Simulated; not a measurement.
# B on Pt(100): change of the work function, part 4 of 4

Wanted: Δφ(θ) for B/Pt(100), starting from the hollow site.

Plane-wave DFT, PBE, built-in PAW.

So far, work function, upper face (eV): step 2 (the clean slab) 5.66; step 3 (37 atoms, coverage 0.111 ML, cell 3x3) 5.72; step 4 (17 atoms, coverage 0.25 ML, cell 2x2) 5.77.

**5. Adsorbate added, k-mesh 6×6×1, coverage 0.5 ML (continued)**

The density of states has structure finer than the step of the table below, so its rows give means over 0.5 eV, whole bins alone (the curve runs from -8 to 1.98 eV). Peaks (eV: height): -4.75: 42.9, -3.67: 38.7, -3.40: 44.2, -3.19: 40.9, -3.07: 45.8, -2.17: 38.6, -0.96: 40.0.

Density of states against energy, zero at the Fermi level; means over each step:

energy (eV), density of states (states/eV a cell) and a bar:
```
     -7.5        1.8 
     -7.0        5.2 ####
     -6.5       10.5 ##########
     -6.0       19.6 #####################
     -5.5       23.6 #########################
     -5.0       20.6 ######################
     -4.5       20.1 #####################
     -4.0       24.5 ##########################
     -3.5       27.3 #############################
     -3.0       27.2 #############################
     -2.5       26.0 ############################
     -2.0       27.8 ##############################
     -1.5       24.2 ##########################
     -1.0       27.5 ##############################
     -0.5       24.0 ##########################
      0.0       23.4 #########################
      0.5        9.4 #########
      1.0        5.2 ####
      1.5        6.5 ######
```

The relaxation took 5 steps and lowered the energy by 1.7 eV; the largest force on the free atoms ends at 0.0046 eV/Å.

The covered face has 5.44 eV, -0.21 eV against the clean one; the bare back face has moved by +0.01 eV, a measure of how thin the slab is.

**6. The covered slab, k-mesh 12×12×1, coverage 1 ML**

System of this step: BPt4 (B/Pt(100)). The cell holds 5 atoms: 4 Pt and 1 B. Its edges and angles: a = 2.772 Å, b = 2.772 Å, c = 25.076 Å, α = 90.0°, β = 90.0°, γ = 90.0°. Vacuum lies along c.

Another coverage, to see how the dipoles act on each other as their distance changes.

The input, input.yaml:

```yaml
crystal:
  lattice:
    - [2.7718585823, 0.0, 0.0]
    - [0.0, 2.7718585823, 0.0]
    - [0.0, 0.0, 25.0756640547]
  atoms:
    - { symbol: Pt, position: [0.5, 0.5, 0.3589137253] }
    - { symbol: Pt, position: [0.0, 0.0, 0.4370771588] }
    - { symbol: Pt, position: [0.5, 0.5, 0.5170374842] }
    - { symbol: Pt, position: [0.0, 0.0, 0.5957367211] }
    - { symbol: B, position: [0.5, 0.5, 0.6410862747] }
kpoints:
  mp_grid: { grid: [12, 12, 1] }
hamiltonian:
  xc: pbe
scf:
  occupations: { method: fermi_dirac, width: 0.1 }
  convergence: { dr2_threshold: 1.0e-08 }
efield:
  axis: 3
  dipole_correction: true
  ramp_position: 0.97
  ramp_width: 0.06
relax:
  f_tol: 0.02
  max_steps: 60
  constraints: [{ sites: [0, 1] }]
output:
  write_potential: true
  write_density: true
  volumetric_format: npy
```

Started as:

```bash
dft run input.yaml --threads 4 --pin off --max-ram 16384MiB --backend cpu --events-out ev --progress --plain --runs-dir out
```

Numbers of over 12 decimals in the logs are rounded to 6 here.

What it wrote:

```text
[...]
Crystal: 5 atoms, lattice volume = 192.661 Å³
Basis set: ecut = 420 eV, 3823 PW (Γ), exchange–correlation on 40×40×360 points (8 copies of the dense FFT grid, shifted against one another)
Bands: 45, of which v1, the nominal top of the filled ones, is band 38 counted from 1 (37 counted from 0)
Symmetry: 8 space group operations
[...]
--- Relaxed structure (5 steps of the walk, 5 accepted, 0 SCFs on fresh bases) ---
  F+E_penalty+E_count = -50245.92233590 eV   max|allowed force component| = 1.102e-2 eV/Å
  atoms:
    - { symbol: Pt, position: [0.5, 0.5, 0.358914] }
    - { symbol: Pt, position: [0.0, 0.0, 0.437077] }
    - { symbol: Pt, position: [0.5, 0.5, 0.518305] }
    - { symbol: Pt, position: [0, 0.0, 0.606849] }
    - { symbol: B, position: [0.5, 0.5, 0.634163] }
[key lines of the parts left out:]
SCF converged after 10 iterations
Free energy (F): -50245.922336 eV
Fermi energy:    4.678080 eV
Dipole field:    D = 0.068423 V/Å  (p = 0.072851 e·Å, saw-weighted, corrected)
Work function:   Φ+ = 3.9575 eV   Φ− = 5.6733 eV
```

Wall time 33 s (4 threads of Arm Neoverse V1, shared host); peak memory 0.57 GiB; 2.1 min of CPU time.

Step by step:

```tsv
step	energy less that of the first step (eV)	largest force component (eV/Å)
1	0.0000	3.2625
2	-0.4691	1.3218
3	-0.6396	0.6254
4	-0.6605	0.3769
5	-0.6703	0.0110
```

The run keeps the 8 symmetry operations that it works with, so distortions that break them were not tested.

The atoms that moved most (Å):

```tsv
atom	dx	dy	dz	length
Pt4	0.000	0.000	0.279	0.279
B5	0.000	0.000	-0.174	0.174
Pt3	0.000	0.000	0.032	0.032
```

The relaxed structure:

```
Pt B
1.0
     2.77186    0.00000    0.00000
     0.00000    2.77186    0.00000
     0.00000    0.00000   25.07566
Pt B
4 1
Direct
  0.50000 0.50000 0.35891
  0.00000 0.00000 0.43708
  0.50000 0.50000 0.51831
  0.00000 0.00000 0.60685
  0.50000 0.50000 0.63416
```

The relaxation took 5 steps and lowered the energy by 0.67 eV; the largest force on the free atoms ends at 0.011 eV/Å.

The covered face has 3.96 eV, -1.70 eV against the clean one; the bare back face has moved by +0.02 eV, a measure of how thin the slab is.

**7. Work function against coverage**

This step: plane-wave DFT, PBE, built-in PAW; work function against coverage.

The runs are now put side by side.

This step gave:

```yaml
work_function_of_the_clean_face: 5.655 eV
largest_change_of_the_work_function: -1.698 eV
```

Table of work function of the covered face by coverage:

```tsv
coverage (adsorbates/nm²)	work function of the covered face (eV)
0.00	5.66
1.45	5.72
3.25	5.77
6.51	5.44
13.02	3.96
```

The dipole per adsorbate comes from the change of the cell's dipole. Coverage, by row:

```tsv
coverage (1/nm²)	coverage (ML)	work function (eV)	change (eV)	dipole per adsorbate, positive end outwards (debye)	mean height of the added atoms over the highest substrate atom (Å)
1.446	0.1111	5.725	0.06967	-0.106	0.2972
3.254	0.25	5.765	0.1098	-0.079	0.441
6.508	0.5	5.443	-0.2125	0.093	0.7127
13.02	1	3.958	-1.698	0.351	0.6849
```

**8. Results**

| Property | Result |
| --- | --- |
| work function of the clean face | 5.66 eV |
| work function at 0.11 ML | 5.72 eV |
| work function at 0.25 ML | 5.77 eV |
| work function at 0.5 ML | 5.44 eV |
| work function at 1 ML | 3.96 eV |
| dipole per adsorbate at 0.11 ML, positive end outwards | -0.11 D |

In words: At the lowest coverage B changes the work function of Pt(100) by under 0.15 eV, within the error of so thin a slab; the largest change, -1.70 eV, comes at higher coverage. The slab has 4 layers, at the tabulated experimental lattice constant, one starting site was run, and quantum-size effects of a slab this thin can reach one or two tenths of an eV.

[Logs are printed without paths, hosts, clocks, repeated set-up lines and the standing remarks that a program may print on its own settings, such as how far it seeks lower states.]

[Hosts, paths, dates, database ids (printed as entryN), source tags and the programs' standing remarks are cut or masked in the printed files.]

[Maps of the electrostatic potential energy from the program leave out the sawtooth potential of an applied field or a dipole correction, so their vacuum need not be flat; planar profiles and work functions include it.]

[The density of states shown here was stored with 400 of the rows of the run's finer table, so its peaks can read low, often by over a quarter, or be missed, and its means over a window can be off by a tenth or more.]
